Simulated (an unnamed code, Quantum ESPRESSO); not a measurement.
# STM maps of 1T-SiTe2, 1 layer, part 2 of 4

Aim: filled- and empty-state images of 1T-SiTe2, 1 layer in the Tersoff-Hamann picture.

Quantum ESPRESSO 7.5; plane-wave DFT, LDA, GBRV ultrasoft pseudopotentials; geometry and cross-check by the unnamed code with PAW datasets.

So far. Step 2 (Relaxation with the unnamed code): The relaxation lowers the energy by 707 meV an atom.

### Step 3. Self-consistent run

Both faces are alike, so no dipole correction is needed.

Level of this step: plane-wave DFT, LDA, GBRV ultrasoft pseudopotentials (Quantum ESPRESSO 7.5).

File scf.in:

```
&control
  prefix = 'scf'
  outdir = './out'
  pseudo_dir = './pseudo'
  calculation = 'scf'
  tprnfor = .true.
/
&system
  ibrav = 0
  nat = 3
  ntyp = 2
  ecutwfc = 40
  ecutrho = 200
  occupations = 'smearing'
  smearing = 'gaussian'
  degauss = 0.01
/
&electrons
  conv_thr = 1e-07
  mixing_beta = 0.4
  electron_maxstep = 120
  mixing_mode = 'local-TF'
/
ATOMIC_SPECIES
  Te  127.6000  te_lda_v1.uspp.F.UPF
  Si  28.0850  si_lda_v1.uspp.F.UPF
CELL_PARAMETERS angstrom
  3.42259699999053 0.00000000000000 0.00000000000000
  -1.71129849999526 2.96405594890820 0.00000000000000
  0.00000000000000 0.00000000000000 18.72064521160000
ATOMIC_POSITIONS crystal
  Te  0.666666666667 0.333333333333 0.402428483581
  Si  0.000000000000 0.000000000000 0.500000000000
  Te  0.333333333333 0.666666666667 0.597571516419
K_POINTS automatic
  12 12 1 0 0 0
```

Command:

```sh
$ OMP_NUM_THREADS=1 mpirun -n 2 pw.x -nk 2 -in scf.in > scf.out
```

What it wrote:

```text
Program PWSCF v.7.5 starts
[citation notice left out]

     Parallel version (MPI & OpenMP), running on       2 processor cores
     Number of MPI processes:                 2
     Threads/MPI process:                     1

     MPI processes distributed on     1 nodes
[...]
Current dimensions of program PWSCF are:
     Max number of different atomic species (ntypx) = 10
     Max number of k-points (npk) =  40000
     Max angular momentum in pseudopotentials (lmaxx) =  4
     Message from routine setup:
     using ibrav=0 with symmetry is DISCOURAGED, use correct ibrav instead

     K-points division:     npool     =       2
     Subspace diagonalization in iterative solution of the eigenvalue problem:
     a serial algorithm will be used

     G-vector sticks info
     --------------------
     sticks:   dense  smooth     PW     G-vecs:    dense   smooth      PW
     Sum         583     463    139                61377    43601    7297

     Using Slab Decomposition

     bravais-lattice index     =            0
     lattice parameter (alat)  =       6.4678  a.u.
     unit-cell volume          =    1281.6209 (a.u.)^3
     number of atoms/cell      =            3
     number of atomic types    =            2
     number of electrons       =        16.00
     number of Kohn-Sham states=           12
     kinetic-energy cutoff     =      40.0000  Ry
     charge density cutoff     =     200.0000  Ry
     scf convergence threshold =      1.0E-07
     mixing beta               =       0.4000
     number of iterations used =            8  local-TF  mixing
     Exchange-correlation= SLA  PZ   NOGX NOGC
                           (   1   1   0   0   0   0   0)

     celldm(1)=   6.467771  celldm(2)=   0.000000  celldm(3)=   0.000000
     celldm(4)=   0.000000  celldm(5)=   0.000000  celldm(6)=   0.000000

     crystal axes: (cart. coord. in units of alat)
               a(1) = (   1.000000   0.000000   0.000000 )
               a(2) = (  -0.500000   0.866025   0.000000 )
               a(3) = (   0.000000   0.000000   5.469719 )

     reciprocal axes: (cart. coord. in units 2 pi/alat)
               b(1) = (  1.000000  0.577350 -0.000000 )
               b(2) = (  0.000000  1.154701  0.000000 )
               b(3) = (  0.000000 -0.000000  0.182825 )

     PseudoPot. # 1 for Te read from file:
     ./pseudo/te_lda_v1.uspp.F.UPF
     Pseudo is Ultrasoft + core correction, Zval =  6.0
     Generated by new atomic code, or converted to UPF format
     Using radial grid of  891 points,  5 beta functions with:
                l(1) =   0
                l(2) =   0
                l(3) =   1
                l(4) =   1
                l(5) =   2
     Q(r) pseudized with  6 coefficients,  rinner =    1.800   1.800   1.800
                                                       1.800   1.800

     PseudoPot. # 2 for Si read from file:
     ./pseudo/si_lda_v1.uspp.F.UPF
     Pseudo is Ultrasoft + core correction, Zval =  4.0
     Generated by new atomic code, or converted to UPF format
     Using radial grid of  899 points,  6 beta functions with:
                l(1) =   0
                l(2) =   0
                l(3) =   1
                l(4) =   1
                l(5) =   2
                l(6) =   2
     Q(r) pseudized with  8 coefficients,  rinner =    0.900   0.900   0.900
                                                       0.900   0.900

     atomic species   valence    mass     pseudopotential
     Te                6.00   127.60000     Te( 1.00)
     Si                4.00    28.08500     Si( 1.00)

     12 Sym. Ops., with inversion, found

   Cartesian axes

     site n.     atom                  positions (alat units)
         1        Te     tau(   1) = (   0.5000000   0.2886751   2.2011709  )
         2        Si     tau(   2) = (   0.0000000   0.0000000   2.7348597  )
         3        Te     tau(   3) = (  -0.0000000   0.5773503   3.2685485  )

     number of k points=    19  Gaussian smearing, width (Ry)=  0.0100
                       cart. coord. in units 2pi/alat
        k(    1) = (   0.0000000   0.0000000   0.0000000), wk =   0.0138889
        k(    2) = (   0.0000000   0.0962250   0.0000000), wk =   0.0833333
        k(    3) = (   0.0000000   0.1924501   0.0000000), wk =   0.0833333
        k(    4) = (   0.0000000   0.2886751   0.0000000), wk =   0.0833333
        k(    5) = (   0.0000000   0.3849002   0.0000000), wk =   0.0833333
        k(    6) = (   0.0000000   0.4811252   0.0000000), wk =   0.0833333
        k(    7) = (   0.0000000  -0.5773503   0.0000000), wk =   0.0416667
        k(    8) = (   0.0833333   0.1443376   0.0000000), wk =   0.0833333
        k(    9) = (   0.0833333   0.2405626   0.0000000), wk =   0.1666667
        k(   10) = (   0.0833333   0.3367877   0.0000000), wk =   0.1666667
[...]
k(   19) = (   0.3333333   0.5773503   0.0000000), wk =   0.0277778

     Dense  grid:    61377 G-vectors     FFT dimensions: (  30,  30, 160)

     Smooth grid:    43601 G-vectors     FFT dimensions: (  27,  27, 144)

     Initial potential from superposition of free atoms

     starting charge      15.9990, renormalised to      16.0000

     negative rho (up, down):  2.740E-04 0.000E+00
     Starting wfcs are   12 randomized atomic wfcs

     Self-consistent Calculation

     iteration #  1     ecut=    40.00 Ry     beta= 0.40
     Davidson diagonalization with overlap
     ethr =  1.00E-02,  avg # of iterations =  2.7

     Threshold (ethr) on eigenvalues was too large:
     Diagonalizing with lowered threshold

     Davidson diagonalization with overlap
     ethr =  4.09E-04,  avg # of iterations =  2.3

     negative rho (up, down):  2.414E-05 0.000E+00

     total energy              =     -62.66006794 Ry
     estimated scf accuracy    <       0.07434399 Ry

     iteration #  2     ecut=    40.00 Ry     beta= 0.40
[...]
negative rho (up, down):  3.638E-08 0.000E+00

[...]
total energy              =     -62.64840728 Ry
     estimated scf accuracy    <       0.04188115 Ry

     iteration #  3     ecut=    40.00 Ry     beta= 0.40
[...]
total energy              =     -62.65387695 Ry
     estimated scf accuracy    <       0.00300173 Ry

     iteration #  4     ecut=    40.00 Ry     beta= 0.40
[...]
total energy              =     -62.65389357 Ry
     estimated scf accuracy    <       0.00285840 Ry

     iteration #  5     ecut=    40.00 Ry     beta= 0.40
[...]
total energy              =     -62.65384714 Ry
     estimated scf accuracy    <       0.00078683 Ry

     iteration #  6     ecut=    40.00 Ry     beta= 0.40
[...]
total energy              =     -62.65389457 Ry
     estimated scf accuracy    <       0.00041805 Ry

     iteration #  7     ecut=    40.00 Ry     beta= 0.40
[...]
negative rho (up, down):  1.634E-03 0.000E+00

[...]
total energy              =     -62.65399688 Ry
     estimated scf accuracy    <       0.00014850 Ry

     iteration #  8     ecut=    40.00 Ry     beta= 0.40
[...]
negative rho (up, down):  7.781E-04 0.000E+00

[...]
total energy              =     -62.65401384 Ry
     estimated scf accuracy    <       0.00018249 Ry

     iteration #  9     ecut=    40.00 Ry     beta= 0.40
[...]
negative rho (up, down):  2.949E-04 0.000E+00

[...]
total energy              =     -62.65402790 Ry
     estimated scf accuracy    <       0.00003208 Ry

     iteration # 10     ecut=    40.00 Ry     beta= 0.40
[...]
negative rho (up, down):  2.987E-04 0.000E+00

[...]
total energy              =     -62.65403521 Ry
     estimated scf accuracy    <       0.00000166 Ry

     iteration # 11     ecut=    40.00 Ry     beta= 0.40
[...]
negative rho (up, down):  3.088E-04 0.000E+00

[...]
total energy              =     -62.65403594 Ry
     estimated scf accuracy    <       0.00000079 Ry

     iteration # 12     ecut=    40.00 Ry     beta= 0.40
[...]
negative rho (up, down):  3.156E-04 0.000E+00

[...]
End of self-consistent calculation

          k = 0.0000 0.0000 0.0000 (  5555 PWs)   bands (ev):

   -14.1401 -12.8027  -7.3780  -3.4291   1.2480   1.2480   1.6937   1.7066
     1.7066   4.0650   4.5120   4.5120

          k = 0.0000 0.0962 0.0000 (  5523 PWs)   bands (ev):

   -14.0302 -12.7013  -7.2869  -3.3377   0.0091   0.7608   0.9427   1.7555
     1.9895   3.9613   4.2143   4.6120

          k = 0.0000 0.1925 0.0000 (  5503 PWs)   bands (ev):

   -13.7031 -12.4035  -7.0314  -3.0827  -1.8774  -0.6149   0.0219   1.4363
     2.1034   3.1021   4.4925   4.9829

          k = 0.0000 0.2887 0.0000 (  5489 PWs)   bands (ev):

   -13.1699 -11.9337  -6.7050  -3.6746  -2.8448  -2.1020  -0.6430   0.9392
     1.3729   3.0926   4.3691   4.7062

          k = 0.0000 0.3849 0.0000 (  5475 PWs)   bands (ev):

   -12.4586 -11.3609  -6.7231  -4.9212  -3.7702  -2.0883  -1.1489   0.3268
     0.4957   3.1620   3.7476   4.0505

          k = 0.0000 0.4811 0.0000 (  5448 PWs)   bands (ev):

   -11.6486 -10.8869  -7.4486  -5.7275  -3.9359  -2.1136  -1.4620  -0.2453
     0.2046   2.4559   3.5169   4.0050

[...]
the Fermi energy is     0.4511 ev

!    total energy              =     -62.65403611 Ry
     estimated scf accuracy    <       0.00000005 Ry
     smearing contrib. (-TS)   =      -0.00184276 Ry
     internal energy E=F+TS    =     -62.65219335 Ry

     The total energy is F=E-TS. E is the sum of the following terms:
     one-electron contribution =    -231.51260650 Ry
     hartree contribution      =     119.83009816 Ry
     xc contribution           =     -33.29151472 Ry
     ewald contribution        =      82.32182971 Ry

     convergence has been achieved in  12 iterations

     negative rho (up, down):  3.156E-04 0.000E+00

     Forces acting on atoms (cartesian axes, Ry/au):

     atom    1 type  1   force =     0.00000000    0.00000000    0.01110606
     atom    2 type  2   force =     0.00000000    0.00000000    0.00000000
     atom    3 type  1   force =    -0.00000000   -0.00000000   -0.01110606

     Total force =     0.015706     Total SCF correction =     0.000421

[...]
=------------------------------------------------------------------------------=
   JOB DONE.
=------------------------------------------------------------------------------=
```

Hardware: 2 MPI ranks of Arm Neoverse V2, shared host.

This step gave:

| Property | Result |
| --- | --- |
| free energy | -852.4516 eV |
| energy at zero smearing | -852.4391 eV |
| Fermi energy | 0.4511 eV |

### Step 4. Potential by pp.x

The electrostatic potential (plot_num = 11) is written and averaged over planes.

File pot.in:

```
&inputpp
  prefix = 'scf'
  outdir = './out'
  filplot = 'pot.dat'
  plot_num = 11
/
```

Command:

```sh
$ OMP_NUM_THREADS=1 mpirun -n 2 pp.x -in pot.in > pot.out
```

What it wrote:

```text
[banner, memory and clock lines left out]
Program POST-PROC v.7.5 starts

          URL

     ./out/scf.save/

     IMPORTANT: XC functional enforced from input :
     Exchange-correlation= PZ
                           (   1   1   0   0   0   0   0)
     Any further DFT definition will be discarded
     Please, verify this is what you really want

     negative rho (up, down):  3.156E-04 0.000E+00

     Calling punch_plot, plot_num =  11
     Writing data to file  pot.dat
     Message from routine chdens:
     namelist plot not found or invalid, exiting
```

Hardware: 2 MPI ranks.

Numbers from this step:

```
work function of the upper face                                       : 4.304 eV
slope of the potential above                                          : 1.17e-4 eV/Å
upper vacuum line continued to the top atoms, over the Fermi level    : 4.303 eV
work function of the lower face                                       : 4.304 eV
slope of the potential below                                          : -7.04e-5 eV/Å
lower vacuum line continued to the bottom atoms, over the Fermi level : 4.304 eV
```

Electrostatic potential energy of an electron; zero at the Fermi level. Potential energy, planar mean against z:

| z (Å) | potential energy, planar mean (eV) |
| --- | --- |
| 0.0 | 4.30 |
| 0.5 | 4.30 |
| 1.0 | 4.30 |
| 1.5 | 4.30 |
| 2.0 | 4.30 |
| 2.5 | 4.30 |
| 3.0 | 4.30 |
| 3.5 | 4.30 |
| 4.0 | 4.30 |
| 4.5 | 4.29 |
| 5.0 | 4.26 |
| 5.5 | 4.10 |
| 6.0 | 3.40 |
| 6.5 | 0.738 |
| 7.0 | 9.18 |
| 7.5 | 22.3 |
| 8.0 | 11.0 |
| 8.5 | -2.90 |
| 9.0 | -7.86 |
| 9.5 | -10.1 |
| 10.0 | -4.37 |
| 10.5 | 2.59 |
| 11.0 | 20.3 |
| 11.5 | 17.1 |
| 12.0 | 1.32 |
| 12.5 | 2.60 |
| 13.0 | 3.90 |
| 13.5 | 4.21 |
| 14.0 | 4.28 |
| 14.5 | 4.30 |
| 15.0 | 4.30 |
| 15.5 | 4.30 |
| 16.0 | 4.30 |
| 16.5 | 4.30 |
| 17.0 | 4.30 |
| 17.5 | 4.30 |
| 18.0 | 4.30 |
| 18.5 | 4.30 |

The vacuum is flat to 0.1 meV/Å, so its level is well defined. Inside the slab the curve depends on the local part of the pseudopotentials; only the vacuum level has a meaning of its own.

### Step 5. Denser mesh at fixed density

An energy window needs more k-points and empty bands than the ground state, and tightly converged tails in the vacuum.

nscf.in, as its differences from the input of step 3:

```diff
@@ -1,7 +1,6 @@
 &control
-  prefix = 'scf'
+  prefix = 'nscf'
   outdir = './out'
   pseudo_dir = './pseudo'
-  calculation = 'scf'
-  tprnfor = .true.
+  calculation = 'nscf'
 /
@@ -16,5 +15,6 @@
   degauss = 0.01
+  nbnd = 15
 /
 &electrons
-  conv_thr = 1e-07
+  conv_thr = 1e-09
   mixing_beta = 0.4
@@ -22,2 +22,3 @@
   mixing_mode = 'local-TF'
+  diago_full_acc = .true.
 /
@@ -35,2 +36,2 @@
 K_POINTS automatic
-  12 12 1 0 0 0
+  24 24 1 0 0 0
```

Command:

```sh
$ cp -r out/scf.save out/nscf.save
$ cp out/scf.xml out/nscf.xml
$ OMP_NUM_THREADS=1 mpirun -n 2 pw.x -nk 1 -in nscf.in > nscf.out
```

What it wrote:

```text
[banner, memory and clock lines left out]
Program PWSCF v.7.5 starts
[citation notice left out]

[...]
Message from routine setup:
[...]
bravais-lattice index     =            0
     lattice parameter (alat)  =       6.4678  a.u.
     unit-cell volume          =    1281.6209 (a.u.)^3
     number of atoms/cell      =            3
     number of atomic types    =            2
     number of electrons       =        16.00
     number of Kohn-Sham states=           15
     kinetic-energy cutoff     =      40.0000  Ry
     charge density cutoff     =     200.0000  Ry
     Exchange-correlation= SLA  PZ   NOGX NOGC
                           (   1   1   0   0   0   0   0)

[...]
PseudoPot. # 1 for Te read from file:
     ./pseudo/te_lda_v1.uspp.F.UPF
     Pseudo is Ultrasoft + core correction, Zval =  6.0
     Generated by new atomic code, or converted to UPF format
     Using radial grid of  891 points,  5 beta functions with:
                l(1) =   0
                l(2) =   0
                l(3) =   1
                l(4) =   1
                l(5) =   2
     Q(r) pseudized with  6 coefficients,  rinner =    1.800   1.800   1.800
                                                       1.800   1.800

     PseudoPot. # 2 for Si read from file:
     ./pseudo/si_lda_v1.uspp.F.UPF
     Pseudo is Ultrasoft + core correction, Zval =  4.0
     Generated by new atomic code, or converted to UPF format
     Using radial grid of  899 points,  6 beta functions with:
                l(1) =   0
                l(2) =   0
                l(3) =   1
                l(4) =   1
                l(5) =   2
                l(6) =   2
     Q(r) pseudized with  8 coefficients,  rinner =    0.900   0.900   0.900
                                                       0.900   0.900

     atomic species   valence    mass     pseudopotential
     Te                6.00   127.60000     Te( 1.00)
     Si                4.00    28.08500     Si( 1.00)

     12 Sym. Ops., with inversion, found

[...]
number of k points=    61  Gaussian smearing, width (Ry)=  0.0100
[...]
Dense  grid:    61377 G-vectors     FFT dimensions: (  30,  30, 160)

     Smooth grid:    43601 G-vectors     FFT dimensions: (  27,  27, 144)

     The potential is recalculated from file :
     ./out/nscf.save/charge-density

     negative rho (up, down):  3.156E-04 0.000E+00
     Starting wfcs are   12 randomized atomic wfcs +    3 random wfcs

     Band Structure Calculation
     Davidson diagonalization with overlap
     c_bands:  1 eigenvalues not converged
     c_bands:  1 eigenvalues not converged

     ethr =  6.25E-12,  avg # of iterations = 69.2

     End of band structure calculation

          k = 0.0000 0.0000 0.0000 (  5555 PWs)   bands (ev):

   -14.1391 -12.8024  -7.3772  -3.4288   1.2492   1.2492   1.6936   1.7071
     1.7071   4.0618   4.4164   4.5133   4.5133   5.2470   5.5897

          k = 0.0000 0.0481 0.0000 (  5539 PWs)   bands (ev):

   -14.1116 -12.7770  -7.3542  -3.4057   0.8189   1.0879   1.4945   1.7550
     1.8462   4.1001   4.3250   4.5148   4.5562   5.4185   5.7272

[...]
the Fermi energy is     0.4255 ev
     (compare with:     0.4511 eV, computed in scf)

[...]
```

Read from the output:

* Fermi energy: 0.4255 eV

(Continued in part 3 of 4.)

[Logs are printed without paths, hosts, clocks, repeated set-up lines and the standing remarks that a program may print on its own settings, such as how far it seeks lower states.]

[Hosts, paths, dates, database ids (printed as entryN), source tags and the programs' standing remarks are cut or masked in the printed files.]

[Maps of the electrostatic potential energy from the unnamed code leave out the sawtooth potential of an applied field or a dipole correction, so their vacuum need not be flat; planar profiles and work functions include it.]
